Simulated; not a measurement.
Computed results, one entry a study.

```
TiTe2 monolayer (2H): phonons and vibrational spectra
1.0
     3.60838    0.00000    0.00000
    -1.80419    3.12495    0.00000
     0.00000    0.00000   31.00000
Ti Te
1 2
Direct
  0.33333 0.66667 0.32258
  0.66667 0.33333 0.38008
  0.66667 0.33333 0.26509
# method: DFT LDA, scalar-relativistic, plane waves, PAW
# program: unnamed code
# settings of one run: cutoff 420 eV, 15×15×1 k-mesh, 3×3×1 q-mesh, Methfessel-Paxton occupations, smearing width 0.15 eV
# cost: 5 runs, 8.5 min in all on 8 threads of Arm Neoverse V1, shared host (the runs of this entry)
# notes: Values taken over the cell’s volume include its vacuum. The program’s warnings: symmetry narrowed by fft grid and vibrations at or below zero. With no gap, or one that is small against the smearing, the frequencies hang on the k mesh and the smearing, most of all near Kohn anomalies. In a sheet or slab the interpolated bending branch near Γ is rough, since the rotational sum rule isn’t imposed. A semilocal functional can close a gap that the real compound would have, so the metallic treatment may be an artefact of the level. Spin-orbit coupling is left out, which can matter for the heavy elements here. [rest of the remark cut]
# space group after relaxation (within 0.01 Å): P-6m2
# area per atom: 3.76 Å²
# electronic character: no gap on this mesh
# highest optical mode at the zone centre (no LO-TO term): 260 cm⁻¹
# lowest optical zone-centre mode: 64.5 cm⁻¹
# lowest mode on the q mesh (acoustic modes at Γ apart): 44.4 cm⁻¹
# highest frequency on the path or at a solved wavevector: 286 cm⁻¹
# zero-point energy per atom: 24.1 meV
# heat capacity at 300 K: 23.9 J/(mol atoms K)
# vibrational entropy at 300 K: 41.5 J/(mol atoms K)
# imaginary modes on the 3×3×1 q mesh: none
```

[Logs are printed without paths, hosts, clocks, repeated set-up lines and the standing remarks that a program may print on its own settings, such as how far it seeks lower states.]

[Hosts, paths, dates, database ids (printed as entryN), source tags and the programs' standing remarks are cut or masked in the printed files.]
